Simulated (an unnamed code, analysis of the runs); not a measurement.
# Scatterers in a linear Pt chain, part 2 of 3

Wanted: T(E), conductance and thermopower of the chain with each of a few defects.

unnamed code; DFT PBEsol, plane waves, PAW; relaxation of a chain's period (the session's first sound run).

So far, transmission at the energy nearest the Fermi level, one spin: step 5 (transmission, 13 atoms) 1.72. Also channels at the energy nearest the Fermi level, one spin: step 3 (the perfect wire) 4.

### Step 7. Relaxation of the scattering region, 13 atoms

This step: DFT PBEsol, plane waves, PAW; relaxation of a junction in a chain, ends held (unnamed code).

System of this step: linear Pt chain, one Pt replaced by Ge. The cell holds 13 atoms: 12 Pt and 1 Ge. Cell: a = 7.500 Å, b = 7.500 Å, c = 29.894 Å, α = 90.0°, β = 90.0°, γ = 90.0°. Regions: held atoms, 8 atoms (8 Pt); free atoms, 5 atoms (4 Pt and 1 Ge). Vacuum lies along a and b. The structure's axis is c.

Contents of input.yaml:

```yaml
crystal:
  lattice:
    - [7.5, 0.0, 0.0]
    - [0.0, 7.5, 0.0]
    - [0.0, 0.0, 29.8937164377]
  atoms:
    - { symbol: Pt, position: [0.5, 0.5, 0.0] }
    - { symbol: Pt, position: [0.5, 0.5, 0.077664164] }
    - { symbol: Pt, position: [0.5, 0.5, 0.155328328] }
    - { symbol: Pt, position: [0.5, 0.5, 0.232992492] }
    - { symbol: Pt, position: [0.5, 0.5, 0.310656656] }
    - { symbol: Pt, position: [0.5, 0.5, 0.38832082] }
    - { symbol: Ge, position: [0.5, 0.5, 0.461167918] }
    - { symbol: Pt, position: [0.5, 0.5, 0.534015016] }
    - { symbol: Pt, position: [0.5, 0.5, 0.61167918] }
    - { symbol: Pt, position: [0.5, 0.5, 0.689343344] }
    - { symbol: Pt, position: [0.5, 0.5, 0.767007508] }
    - { symbol: Pt, position: [0.5, 0.5, 0.844671672] }
    - { symbol: Pt, position: [0.5, 0.5, 0.922335836] }
kpoints:
  mp_grid: { grid: [1, 1, 3] }
scf:
  occupations: { method: fermi_dirac, width: 0.05 }
hamiltonian:
  xc: pbesol
relax:
  constraints: [{ sites: [0, 1, 2, 3, 9, 10, 11, 12] }]
  f_tol: 0.03
  max_steps: 40
```

Launch:

```bash
$ dft run input.yaml --threads 4 --pin off --max-ram 8192MiB --backend cpu --events-out ev --progress --plain --runs-dir out
```

The job ended after 21 s (4 threads of Arm Neoverse V2, shared host; peak memory 2.3 GiB).

The steps of the relaxation:

```csv
step,energy less that of the first step (eV),largest force component (eV/Å)
1,0.0000,1.3795
2,-0.0499,0.6892
3,-0.0644,0.0064
4,-0.0644,0.0071
```

Forces are held to the 16 operations that the run works with; a distortion that breaks them can't arise in this run.

The atoms that moved most (Å):

| atom | dx | dy | dz | length |
| --- | --- | --- | --- | --- |
| Pt9 | 0.000 | 0.000 | 0.047 | 0.047 |
| Pt5 | 0.000 | 0.000 | -0.047 | 0.047 |
| Pt8 | 0.000 | 0.000 | 0.017 | 0.017 |
| Pt6 | 0.000 | 0.000 | -0.017 | 0.017 |

Final coordinates:

```cif
data_structure
_symmetry_space_group_name_H-M 'P 1'
_symmetry_Int_Tables_number 1
_cell_length_a 7.5000
_cell_length_b 7.5000
_cell_length_c 29.8937
_cell_angle_alpha 90.000
_cell_angle_beta 90.000
_cell_angle_gamma 90.000
_cell_volume 1681.52
loop_
_atom_site_label
_atom_site_type_symbol
_atom_site_fract_x
_atom_site_fract_y
_atom_site_fract_z
_atom_site_occupancy
Pt1 Pt 0.50000 0.50000 0.00000 1
Pt2 Pt 0.50000 0.50000 0.07766 1
Pt3 Pt 0.50000 0.50000 0.15533 1
Pt4 Pt 0.50000 0.50000 0.23299 1
Pt5 Pt 0.50000 0.50000 0.30910 1
Pt6 Pt 0.50000 0.50000 0.38775 1
Ge7 Ge 0.50000 0.50000 0.46117 1
Pt8 Pt 0.50000 0.50000 0.53459 1
Pt9 Pt 0.50000 0.50000 0.61324 1
Pt10 Pt 0.50000 0.50000 0.68934 1
Pt11 Pt 0.50000 0.50000 0.76701 1
Pt12 Pt 0.50000 0.50000 0.84467 1
Pt13 Pt 0.50000 0.50000 0.92234 1
```

Numbers from this step:

```yaml
energy_at_zero_smearing: -152821.6749 eV
```

The largest force component on a free atom ends at 0.007 eV/Å, under the limit of 0.03. Ge ends nearest to Pt at 2.19 Å and Pt at 2.19 Å.

### Step 8. Transmission between the leads, 13 atoms

This step: DFT PBEsol, plane waves, PAW; transmission of a junction in a chain (unnamed code).

The transmission is computed for this geometry in the same way.

Contents of input.yaml:

```yaml
crystal:
  lattice:
    - [7.5, 0.0, 0.0]
    - [0.0, 7.5, 0.0]
    - [0.0, 0.0, 29.8937164377]
  atoms:
    - { symbol: Pt, position: [0.5, 0.5, 0.0] }
    - { symbol: Pt, position: [0.5, 0.5, 0.077664164] }
    - { symbol: Pt, position: [0.5, 0.5, 0.155328328] }
    - { symbol: Pt, position: [0.5, 0.5, 0.232992492] }
    - { symbol: Pt, position: [0.5, 0.5, 0.3090991732] }
    - { symbol: Pt, position: [0.5, 0.5, 0.3877504809] }
    - { symbol: Ge, position: [0.5, 0.5, 0.461167918] }
    - { symbol: Pt, position: [0.5, 0.5, 0.5345853551] }
    - { symbol: Pt, position: [0.5, 0.5, 0.6132366628] }
    - { symbol: Pt, position: [0.5, 0.5, 0.689343344] }
    - { symbol: Pt, position: [0.5, 0.5, 0.767007508] }
    - { symbol: Pt, position: [0.5, 0.5, 0.844671672] }
    - { symbol: Pt, position: [0.5, 0.5, 0.922335836] }
kpoints:
  mp_grid: { grid: [1, 1, 5] }
scf:
  occupations: { method: fermi_dirac, width: 0.05 }
hamiltonian:
  xc: pbesol
output:
  transmission:
    e_range: [-2, 2]
    de: 0.035
    kmesh: [1, 1]
    reduced_basis: true
    leads: [[12, 0]]
  dos: { projected: true, e_range: [-4, 3] }
  write_potential: true
  write_density: true
  volumetric_format: npy
```

The job ended after 47 s (4 threads; peak memory 3.1 GiB).

Numbers from this step:

```
energy at zero smearing                                      : -152821.6796 eV
transmission at the energy nearest the Fermi level, one spin : 2.020
step of the lead's Hamiltonian                               : 95.7 meV
conductance of the junction                                  : 2.023 G₀
```

The transmission, one spin by energy, zero at the Fermi level:

energy (eV), transmission, one spin and a bar from the least value:
```
   -2.000       1.92 ##########################
   -1.790       1.86 ########################
   -1.615       1.81 #######################
   -1.405       1.74 ######################
   -1.195       1.70 #####################
   -0.985       1.68 ####################
   -0.810       1.68 ####################
   -0.600       1.71 #####################
   -0.495       2.13 ##############################
   -0.390       1.81 #######################
   -0.215       1.91 #########################
   -0.005       2.02 ############################
    0.170       2.11 ##############################
    0.205       2.10 #############################
    0.415       1.79 #######################
    0.590       1.40 ##############
    0.800       1.04 ######
    1.010       0.84 ##
    1.185       0.79 #
    1.395       0.78 #
    1.605       0.76 
    1.815       0.75
```

Table of open channels of the lead, one spin by energy, zero at the Fermi level:

| energy (eV) | open channels of the lead, one spin |
| --- | --- |
| -2.000 | 3 |
| -1.895 | 3 |
| -1.790 | 4 |
| -1.685 | 4 |
| -1.615 | 6 |
| -1.510 | 6 |
| -1.405 | 6 |
| -1.300 | 6 |
| -1.195 | 6 |
| -1.090 | 6 |
| -0.985 | 6 |
| -0.915 | 6 |
| -0.810 | 6 |
| -0.705 | 6 |
| -0.600 | 6 |
| -0.495 | 6 |
| -0.390 | 4 |
| -0.285 | 4 |
| -0.215 | 4 |
| -0.110 | 4 |
| -0.005 | 4 |
| 0.100 | 4 |
| 0.205 | 4 |
| 0.310 | 4 |
| 0.415 | 4 |
| 0.485 | 3 |
| 0.590 | 3 |
| 0.695 | 3 |
| 0.800 | 3 |
| 0.905 | 3 |
| 1.010 | 3 |
| 1.115 | 1 |
| 1.185 | 1 |
| 1.290 | 1 |
| 1.395 | 1 |
| 1.500 | 1 |
| 1.605 | 1 |
| 1.710 | 1 |
| 1.815 | 1 |
| 1.885 | 1 |

Projected DOS an atom over height of the atomic layer and energy from the Fermi level. Layers: Pt Pt Pt Pt Pt Pt Ge Pt Pt Pt Pt Pt Pt (hydrogen named only where alone); broadened by a Gaussian of 0.15 eV, since few k-points sample the long cell.

Values in states/eV, 22 rows by 13 columns, each cell a mean:
```
0.22 0.07 0.15 0.24 0.11 0.10 0.29 0.10 0.11 0.24 0.15 0.07 0.22
0.42 0.24 0.29 0.30 0.14 0.15 0.25 0.15 0.14 0.30 0.29 0.24 0.42
1.50 1.11 0.91 0.67 0.34 0.22 0.33 0.22 0.34 0.67 0.91 1.11 1.50
1.29 1.11 0.89 0.75 0.56 0.22 0.35 0.22 0.56 0.75 0.89 1.11 1.29
1.17 1.47 1.63 1.85 1.66 0.62 0.65 0.62 1.66 1.85 1.63 1.47 1.17
1.17 1.47 1.57 1.97 2.02 0.99 0.65 0.99 2.02 1.97 1.57 1.47 1.17
1.81 1.04 0.75 1.64 2.26 1.56 0.59 1.56 2.26 1.64 0.75 1.04 1.81
3.64 2.00 1.80 2.39 4.18 4.84 0.78 4.84 4.18 2.39 1.80 2.00 3.64
3.94 3.76 3.41 2.56 3.51 5.91 0.43 5.91 3.51 2.56 3.41 3.76 3.94
3.23 4.39 4.11 3.43 3.01 5.29 0.67 5.29 3.01 3.43 4.11 4.39 3.23
3.46 3.35 3.87 2.22 4.31 3.77 0.55 3.77 4.31 2.22 3.87 3.35 3.46
3.95 4.22 3.52 2.95 4.26 2.30 0.40 2.30 4.26 2.95 3.52 4.22 3.95
4.34 4.44 5.02 5.77 3.84 1.76 0.54 1.76 3.84 5.77 5.02 4.44 4.34
1.99 2.61 3.62 3.89 1.80 1.11 0.39 1.11 1.80 3.89 3.62 2.61 1.99
0.94 1.18 0.97 1.50 0.50 1.59 0.50 1.59 0.50 1.50 0.97 1.18 0.94
0.62 0.73 0.49 0.85 0.35 1.32 0.50 1.32 0.35 0.85 0.49 0.73 0.62
0.71 0.93 0.55 1.03 0.44 1.77 0.55 1.77 0.44 1.03 0.55 0.93 0.71
0.71 0.49 0.76 0.54 0.52 1.28 0.38 1.28 0.52 0.54 0.76 0.49 0.71
1.12 0.32 1.44 0.29 0.97 1.42 0.38 1.42 0.97 0.29 1.44 0.32 1.12
0.61 1.00 0.81 0.31 1.02 0.86 0.28 0.86 1.02 0.31 0.81 1.00 0.61
0.79 1.71 0.71 0.56 1.50 0.86 0.27 0.86 1.50 0.56 0.71 1.71 0.79
2.21 1.12 0.30 1.39 1.71 0.67 0.19 0.67 1.71 1.39 0.30 1.12 2.21
```
Columns: height of the atomic layer (Å) from 0 to 27.6; rows upwards: energy from the Fermi level (eV) from -3.98 to 1.47.

The conductance is 2.02 G₀, with 4 channels a spin open in the lead. The lead's Hamiltonian steps by 95.7 meV, which the program calls too much for a lead. The largest term of the program's error estimate is 5 %.

### Step 9. Landauer integrals, 13 atoms

This step: Landauer integrals over the computed T(E), interpolated linearly between its energies (analysis of the runs above).

Numbers from this step:

```
conductance at 300 K, interpolated from T(E) : 2.023 G₀
thermopower at 300 K                         : -1.931 μV/K
Lorenz number over L0                        : 0.9992
```

T(E) held rigid; rough near sharp steps of T(E). Conductance at 300 K against shift of the leads' level:

```csv
shift of the leads' level (eV),conductance at 300 K (G₀)
-1.65,1.82
-1.55,1.79
-1.40,1.74
-1.30,1.72
-1.20,1.70
-1.10,1.69
-0.95,1.68
-0.85,1.68
-0.75,1.68
-0.65,1.70
-0.50,1.87
-0.40,1.82
-0.30,1.86
-0.15,1.94
-0.05,2.00
0.05,2.05
0.15,2.09
0.30,2.00
0.40,1.82
0.50,1.60
0.65,1.28
0.75,1.11
0.85,0.984
0.95,0.890
1.10,0.805
1.20,0.793
1.30,0.786
1.40,0.778
1.55,0.768
1.65,0.761
```

T(E) held rigid; rough near sharp steps of T(E). Thermopower at 300 K against shift of the leads' level:

```
shift of the leads' level (eV)  thermopower at 300 K (μV/K)
                          -1.6                         1.22
                          -1.4                         1.21
                          -1.2                        0.635
                          -1.0                        0.203
                          -0.8                       -0.126
                          -0.6                        -3.31
                          -0.4                        0.190
                          -0.2                        -2.16
                           0.0                        -1.93
                           0.2                         1.20
                           0.4                         8.24
                           0.6                         10.9
                           0.8                         9.12
                           1.0                         5.68
                           1.2                        0.769
                           1.4                        0.669
                           1.6                        0.684
```

The two levels move by half the bias each and T(E) is held rigid. The current from the zero-bias T(E) by bias:

```
bias (V)  current from the zero-bias T(E) (μA)
   0.000                                     0
   0.100                                  15.7
   0.200                                  31.4
   0.300                                  47.0
   0.400                                  62.6
   0.500                                  78.0
   0.600                                  93.1
   0.700                                   108
   0.800                                   122
   0.900                                   136
   1.000                                   150
   1.100                                   163
   1.200                                   175
   1.300                                   187
   1.400                                   198
   1.500                                   209
   1.600                                   220
   1.700                                   230
   1.800                                   241
   1.900                                   251
   2.000                                   261
```

The thermopower is -1.93 μV/K. The Lorenz ratio is 1.00, where the Wiedemann-Franz law gives 1. Moving the level by up to 0.1 eV either way gives -2.0 to -1.5 μV/K.

### Step 10. Relaxing the junction, 14 atoms

This step: DFT PBEsol, plane waves, PAW; relaxation of a junction in a chain, ends held (unnamed code).

System of this step: linear Pt chain, Li placed at the side, bridge site. The cell holds 14 atoms: 13 Pt and 1 Li. Its edges and angles: a = 7.500 Å, b = 7.500 Å, c = 30.182 Å, α = 90.0°, β = 90.0°, γ = 90.0°. Regions: held atoms, 8 atoms (8 Pt); free atoms, 6 atoms (5 Pt and 1 Li). Vacuum lies along a and b. The structure's axis is c.

6 atoms at the defect are free to relax, while 8 stay where the perfect chain has them, so that the ends still repeat as a lead.

Contents of input.yaml:

```yaml
crystal:
  lattice:
    - [7.5, 0.0, 0.0]
    - [0.0, 7.5, 0.0]
    - [0.0, 0.0, 30.1817164377]
  atoms:
    - { symbol: Pt, position: [0.5, 0.5, 0.0] }
    - { symbol: Pt, position: [0.5, 0.5, 0.076923077] }
    - { symbol: Pt, position: [0.5, 0.5, 0.153846154] }
    - { symbol: Pt, position: [0.5, 0.5, 0.230769231] }
    - { symbol: Pt, position: [0.5, 0.5, 0.307692308] }
    - { symbol: Pt, position: [0.5, 0.5, 0.384615385] }
    - { symbol: Pt, position: [0.5, 0.5, 0.461538462] }
    - { symbol: Pt, position: [0.5, 0.5, 0.538461538] }
    - { symbol: Pt, position: [0.5, 0.5, 0.615384615] }
    - { symbol: Pt, position: [0.5, 0.5, 0.692307692] }
    - { symbol: Pt, position: [0.5, 0.5, 0.769230769] }
    - { symbol: Pt, position: [0.5, 0.5, 0.846153846] }
    - { symbol: Pt, position: [0.5, 0.5, 0.923076923] }
    - { symbol: Li, position: [0.5, 0.796886888, 0.503444627] }
kpoints:
  mp_grid: { grid: [1, 1, 2] }
scf:
  occupations: { method: fermi_dirac, width: 0.05 }
hamiltonian:
  xc: pbesol
relax:
  constraints: [{ sites: [0, 1, 2, 3, 9, 10, 11, 12] }]
  f_tol: 0.03
  max_steps: 40
```

Run time: 65 s. Hardware: 4 threads; peak memory 2.4 GiB.

Step by step:

```
step  energy less that of the first step (eV)  largest force component (eV/Å)
   1                                   0.0000                          0.3723
   2                                  -0.0348                          0.1653
   3                                  -0.1649                          0.6894
   4                                  -0.3453                          0.7823
   5                                  -0.4274                          0.2161
   6                                  -0.4642                          0.2942
   7                                  -0.5009                          0.1971
   8                                  -0.5176                          0.0901
   9                                  -0.5203                          0.0517
  10                                  -0.5213                          0.0350
  11                                  -0.5216                          0.0109
```

The run keeps the 2 symmetry operations that it works with, so distortions that break them were not tested.

The atoms that moved most (Å):

| atom | dx | dy | dz | length |
| --- | --- | --- | --- | --- |
| Pt5 | 0.000 | -0.744 | -0.033 | 0.745 |
| Pt9 | 0.000 | 0.586 | -0.021 | 0.587 |
| Li14 | 0.000 | -0.371 | -0.370 | 0.524 |
| Pt7 | 0.000 | -0.399 | -0.129 | 0.419 |
| Pt6 | 0.000 | 0.214 | -0.136 | 0.254 |
| Pt8 | 0.000 | -0.175 | -0.009 | 0.175 |

The relaxed structure:

```cif
data_structure
_symmetry_space_group_name_H-M 'P 1'
_symmetry_Int_Tables_number 1
_cell_length_a 7.5000
_cell_length_b 7.5000
_cell_length_c 30.1817
_cell_angle_alpha 90.000
_cell_angle_beta 90.000
_cell_angle_gamma 90.000
_cell_volume 1697.72
loop_
_atom_site_label
_atom_site_type_symbol
_atom_site_fract_x
_atom_site_fract_y
_atom_site_fract_z
_atom_site_occupancy
Pt1 Pt 0.50000 0.50000 0.00000 1
Pt2 Pt 0.50000 0.50000 0.07692 1
Pt3 Pt 0.50000 0.50000 0.15385 1
Pt4 Pt 0.50000 0.50000 0.23077 1
Pt5 Pt 0.50000 0.40083 0.30660 1
Pt6 Pt 0.50000 0.52856 0.38010 1
Pt7 Pt 0.50000 0.44678 0.45727 1
Pt8 Pt 0.50000 0.47667 0.53816 1
Pt9 Pt 0.50000 0.57815 0.61467 1
Pt10 Pt 0.50000 0.50000 0.69231 1
Pt11 Pt 0.50000 0.50000 0.76923 1
Pt12 Pt 0.50000 0.50000 0.84615 1
Pt13 Pt 0.50000 0.50000 0.92308 1
Li14 Li 0.50000 0.74744 0.49119 1
```

Numbers from this step:

```
energy at zero smearing : -161154.8121 eV
```

The largest force component on a free atom ends at 0.011 eV/Å, under the limit of 0.03. Li ends nearest to Pt at 2.48 Å and Pt at 2.48 Å. 2 atoms of the wire itself, hydrogen apart, moved by over 0.45 Å, up to 0.74 Å.

[end of part 2 of 3]

[Logs are printed without paths, hosts, clocks, repeated set-up lines and the standing remarks that a program may print on its own settings, such as how far it seeks lower states.]

[Hosts, paths, dates, database ids (printed as entryN), source tags and the programs' standing remarks are cut or masked in the printed files.]
